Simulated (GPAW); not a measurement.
# A Pt chain with one Sn atom in line: transmission at several levels, part 2 of 2

Aim: T(E), conductance and thermopower of a Pt chain with one Sn atom in line, and what cheaper settings cost in accuracy.

GPAW 26.7.0; GPAW LCAO, PAW setups; Landauer transmission from Green's functions with principal layers (ASE), zero bias.

So far, transmission at the Fermi level (one spin): step 2 (GPAW, dzp, PBE, GPAW) 1.86; step 3 (basis szp(dzp), PBE, GPAW) 1.87; step 4 (basis sz(dzp), PBE, GPAW) 1.99; step 5 (LDA) 1.88.

### 8. Mixing 0.25

Mixing changes the road to self-consistency, not its end. The mixing history changes the road to self-consistency, not its end.

This step: GPAW LCAO, PAW setups; Landauer transmission from Green's functions with principal layers (ASE), zero bias (GPAW 26.7.0).

run.py reads:

```python
import json
import numpy as np
from ase import Atoms
from ase.transport.calculators import TransportCalculator
from gpaw import GPAW, FermiDirac
from gpaw.lcao.tools import get_lcao_hamiltonian
from scipy.linalg import eigh

# The junction with lead layers at both ends, along the third cell vector
device = Atoms(
    ['Pt', 'Pt', 'Pt', 'Pt', 'Pt', 'Pt', 'Pt', 'Sn', 'Pt', 'Pt', 'Pt', 'Pt', 'Pt', 'Pt', 'Pt'],
    positions=[
        [4.50000, 4.50000, 1.20000],
        [4.50000, 4.50000, 3.60000],
        [4.50000, 4.50000, 6.00000],
        [4.50000, 4.50000, 8.40000],
        [4.50000, 4.50000, 10.80000],
        [4.50000, 4.50000, 13.20000],
        [4.50000, 4.50000, 15.60000],
        [4.50000, 4.50000, 18.14620],
        [4.50000, 4.50000, 20.69240],
        [4.50000, 4.50000, 23.09240],
        [4.50000, 4.50000, 25.49240],
        [4.50000, 4.50000, 27.89240],
        [4.50000, 4.50000, 30.29240],
        [4.50000, 4.50000, 32.69240],
        [4.50000, 4.50000, 35.09240]],
    cell=[[9.0, 0.0, 0.0], [0.0, 9.0, 0.0], [0.0, 0.0, 36.2924]],
    pbc=True)

# One principal layer of the lead: the first 5 atoms of the device
lead = Atoms(
    ['Pt', 'Pt', 'Pt', 'Pt', 'Pt'],
    positions=[
        [4.50000, 4.50000, 1.20000],
        [4.50000, 4.50000, 3.60000],
        [4.50000, 4.50000, 6.00000],
        [4.50000, 4.50000, 8.40000],
        [4.50000, 4.50000, 10.80000]],
    cell=[[9.0, 0.0, 0.0], [0.0, 9.0, 0.0], [0.0, 0.0, 12.0]],
    pbc=True)

settings = dict(mode='lcao', basis='dzp', xc='PBE', h=0.2,
                occupations=FermiDirac(0.1), maxiter=250,
                mixer=dict(beta=0.25, nmaxold=3, weight=100.0),
                convergence=dict(density=0.0001))
energies = np.arange(-2, 2 + 1e-9, 0.05)
eta = 0.0001
n1, n2 = 1, 1
# k and -k transmit alike, so half of the mesh across the current serves
mesh = [(i, j) for i in range(n1) for j in range(n2) if (i, j) <= (-i % n1, -j % n2)]
weights = np.array([1 if (i, j) == (-i % n1, -j % n2) else 2 for i, j in mesh]) / (n1 * n2)

# [... helper functions left out ...]
fermi_lead = ground_state(lead, (1, 1, 10), 'lead.txt')
fermi_device = ground_state(device, (1, 1, 2), 'device.txt')
# [... loop over the mesh left out, but for ...]
        # Shift the lead onto the potential of the device's first layer
        shift = ((H[:, 0, 0] - H0[:, 0, 0]) / S0[0, 0]).real.mean()
# [...]
kT = 8.617333e-5 * 300
bias = [0.1, 0.2, 0.5, 1.0, 1.5, 2.0]
# [... integrals and printing left out ...]
```

On the command line:

```console
OMP_NUM_THREADS=1 OPENBLAS_NUM_THREADS=1 python run.py
```

Output:

```text
basis functions: device 401, principal layer 135
Fermi level: lead -4.5367 eV, device -4.3484 eV; lead shifted by 0.0006 eV
largest coupling past the next layer 8.09e-06 eV, largest misfit of the first layer 0.171 eV
  E-E_F (eV)   T (one spin)  [channel counts left out]
    -2.000    1.2296e+00
    -1.950    1.2428e+00
    -1.900    1.2560e+00
    -1.850    1.2696e+00
    -1.800    1.2835e+00
    -1.750    1.2980e+00
    -1.700    1.3133e+00
    -1.650    1.3297e+00
    -1.600    1.3479e+00
    -1.550    1.5867e+00
    -1.500    1.3826e+00
    -1.450    1.3976e+00
    -1.400    1.4122e+00
    -1.350    1.4262e+00
    -1.300    1.4397e+00
    -1.250    1.4526e+00
[...]
1.650    7.5450e-01
     1.700    7.5080e-01
     1.750    7.4706e-01
     1.800    7.4329e-01
     1.850    7.3947e-01
     1.900    7.3559e-01
     1.950    7.3164e-01
     2.000    7.2761e-01
conductance at 300 K: 1.859 G0 a cell; thermopower 0.3435 uV/K
current from the zero-bias T(E) at 0.1 V: 14.392 uA
current from the zero-bias T(E) at 0.2 V: 28.715 uA
current from the zero-bias T(E) at 0.5 V: 70.572 uA
current from the zero-bias T(E) at 1.0 V: 133.15 uA
current from the zero-bias T(E) at 1.5 V: 184.57 uA
current from the zero-bias T(E) at 2.0 V: 229.96 uA
```

Wall time 5.2 min (1 thread of Arm Neoverse V1, shared host); peak memory 1.2 GiB.

Numbers from this step:

* conductance: 1.859 G₀
* largest coupling past the next principal layer: 8.09e-6 eV
* largest misfit of the first principal layer: 0.1712 eV
* shift that aligns the lead: 6.12e-4 eV
* transmission at the Fermi level (one spin): 1.864

One spin. The transmission, zone mean by energy, zero at the Fermi level:

```
energy (eV)  transmission, zone mean
      -2.00                     1.23
      -1.90                     1.26
      -1.80                     1.28
      -1.70                     1.31
      -1.55                     1.59
      -1.45                     1.40
      -1.35                     1.43
      -1.25                     1.45
      -1.15                     1.48
      -1.05                     1.50
      -0.90                     1.52
      -0.80                     1.54
      -0.70                     1.57
      -0.60                     1.61
      -0.50                     1.67
      -0.40                     1.72
      -0.25                     1.80
      -0.15                     1.84
      -0.05                     1.86
       0.00                     1.86
       0.05                     1.86
       0.15                     1.81
       0.25                     1.70
       0.40                     1.46
       0.50                     1.28
       0.60                     1.09
       0.70                    0.892
       0.80                    0.820
       0.90                    0.811
       1.05                    0.799
       1.15                    0.791
       1.25                    0.784
       1.35                    0.776
       1.45                    0.769
       1.55                    0.762
       1.70                    0.751
       1.80                    0.743
       1.90                    0.736
       2.00                    0.728
```

Not self-consistent under bias; the bias window is split evenly. Table of current through one cell, from the zero-bias transmission by bias:

```
bias (V)  current through one cell, from the zero-bias transmission (μA)
   0.100                                                            14.4
   0.200                                                            28.7
   0.500                                                            70.6
   1.000                                                             133
   1.500                                                             185
   2.000                                                             230
```

Transmission of the three most open eigenchannels against energy, zero at the Fermi level:

```
energy (eV)  channel 1  channel 2  channel 3
     -2.000      0.969      0.130      0.130
     -1.800      0.978      0.153      0.153
     -1.600      0.992      0.178      0.178
     -1.400      0.998      0.207      0.207
     -1.200      0.986      0.239      0.239
     -1.000      0.957      0.273      0.273
     -0.800      0.921      0.310      0.310
     -0.600      0.910      0.352      0.352
     -0.400      0.909      0.405      0.405
     -0.200      0.903      0.459      0.459
      0.000      0.902      0.481      0.481
      0.200      0.907      0.427      0.427
      0.400      0.867      0.294      0.294
      0.600      0.839      0.127      0.127
      0.800      0.820     2.5e-8    3.8e-10
      1.000      0.803     2.5e-8    2.5e-12
      1.200      0.788     2.6e-8          0
      1.400      0.773     2.7e-8          0
      1.600      0.758     2.7e-8          0
      1.800      0.743     2.8e-8          0
      2.000      0.728     2.9e-8          0
```

The conductance equals that of the dzp run to 0.2 %.

### 9. A second varied run

A last run, with other settings again.

run.py: that of step 8 with these lines changed.

```diff
@@ -43,4 +43,4 @@
 settings = dict(mode='lcao', basis='dzp', xc='PBE', h=0.2,
-                occupations=FermiDirac(0.1), maxiter=250,
-                mixer=dict(beta=0.25, nmaxold=3, weight=100.0),
+                occupations=FermiDirac(1.0), maxiter=50,
+                mixer=dict(beta=0.1, nmaxold=8, weight=100.0),
                 convergence=dict(density=0.0001))
```

Output:

```text
basis functions: device 401, principal layer 135
Fermi level: lead -3.8562 eV, device -3.7509 eV; lead shifted by -0.0073 eV
largest coupling past the next layer 8.18e-06 eV, largest misfit of the first layer 0.026 eV
  E-E_F (eV)   T (one spin)  [channel counts left out]
    -2.000    1.2137e+00
    -1.950    1.2176e+00
    -1.900    1.2210e+00
    -1.850    1.2239e+00
    -1.800    1.2273e+00
    -1.750    1.2285e+00
    -1.700    1.2300e+00
    -1.650    1.2310e+00
    -1.600    1.2317e+00
    -1.550    1.2317e+00
    -1.500    1.2316e+00
    -1.450    1.2316e+00
    -1.400    1.2316e+00
    -1.350    1.2311e+00
    -1.300    1.2308e+00
    -1.250    1.2301e+00
[...]
1.650    7.5972e-01
     1.700    7.5359e-01
     1.750    7.4730e-01
     1.800    7.4085e-01
     1.850    7.3421e-01
     1.900    7.2739e-01
     1.950    7.2083e-01
     2.000    7.1326e-01
conductance at 300 K: 0.89402 G0 a cell; thermopower 0.7771 uV/K
current from the zero-bias T(E) at 0.1 V: 6.9299 uA
current from the zero-bias T(E) at 0.2 V: 13.886 uA
current from the zero-bias T(E) at 0.5 V: 35.347 uA
current from the zero-bias T(E) at 1.0 V: 72.95 uA
current from the zero-bias T(E) at 1.5 V: 111.96 uA
current from the zero-bias T(E) at 2.0 V: 151.53 uA
```

It took 2.4 min on 1 thread; peak memory 1.4 GiB.

The run finished. A setting was moved off its sound value on purpose, so it serves as a test and not as the result.

The fault put into the input: a smearing of electronvolts (width = 1.0).

The two runs compared:

```
                                           quantity    this run  sound run  difference
                                   conductance (G₀)     0.89402     1.8578      -0.964
largest coupling past the next principal layer (eV)    8.185e-6   8.089e-6      9.5e-8
   largest misfit of the first principal layer (eV)    0.026381    0.16919      -0.143
                    shift that aligns the lead (eV)  -0.0072724   8.661e-4    -0.00814
         transmission at the Fermi level (one spin)     0.89343     1.8623      -0.969
```

The two runs differ clearly in the largest misfit of the first principal layer: 0.0264 eV against 0.169 eV.

### 10. Outcome

```
conductance                                        : 1.86 G₀
transmission at the Fermi level, mean of the spins : 1.86
thermopower                                        : about 0 (under 1.5 μV/K)
```

What this shows: In the dzp basis the junction conducts 1.86 G₀ at 300 K, with T = 1.86 a spin at the Fermi level; the sz basis reaches that conductance within 10 %. At the Fermi level the three most open eigenchannels pass 0.90, 0.48 and 0.48. Measured against the first run (dzp), the nearest curve is that of szp (r.m.s. 0.038) and the farthest that of sz (0.081). Over the compared runs wall time goes from 85 s (sz) to 163 s (dzp), on a shared host. The geometry was built from estimated bond lengths and not relaxed, so the numbers describe this model structure. The run had no spin polarisation, so a magnetic state, which chains and small molecules with open shells often have, wasn't tested. Spin-orbit coupling is left out, which matters for the heavy atoms here. An evenly spaced straight chain is an idealisation: free chains tend to dimerise, zigzag or, where a band edge lies near the Fermi level, turn magnetic. The currents use the zero-bias T(E) throughout, which holds only while the bias is small against the distance to the nearest feature. The energy step is wider than the thermal energy, so the conductance and thermopower rest on interpolation of T(E).

[Logs are printed without paths, hosts, clocks, repeated set-up lines and the standing remarks that a program may print on its own settings, such as how far it seeks lower states.]

[Hosts, paths, dates, database ids (printed as entryN), source tags and the programs' standing remarks are cut or masked in the printed files.]
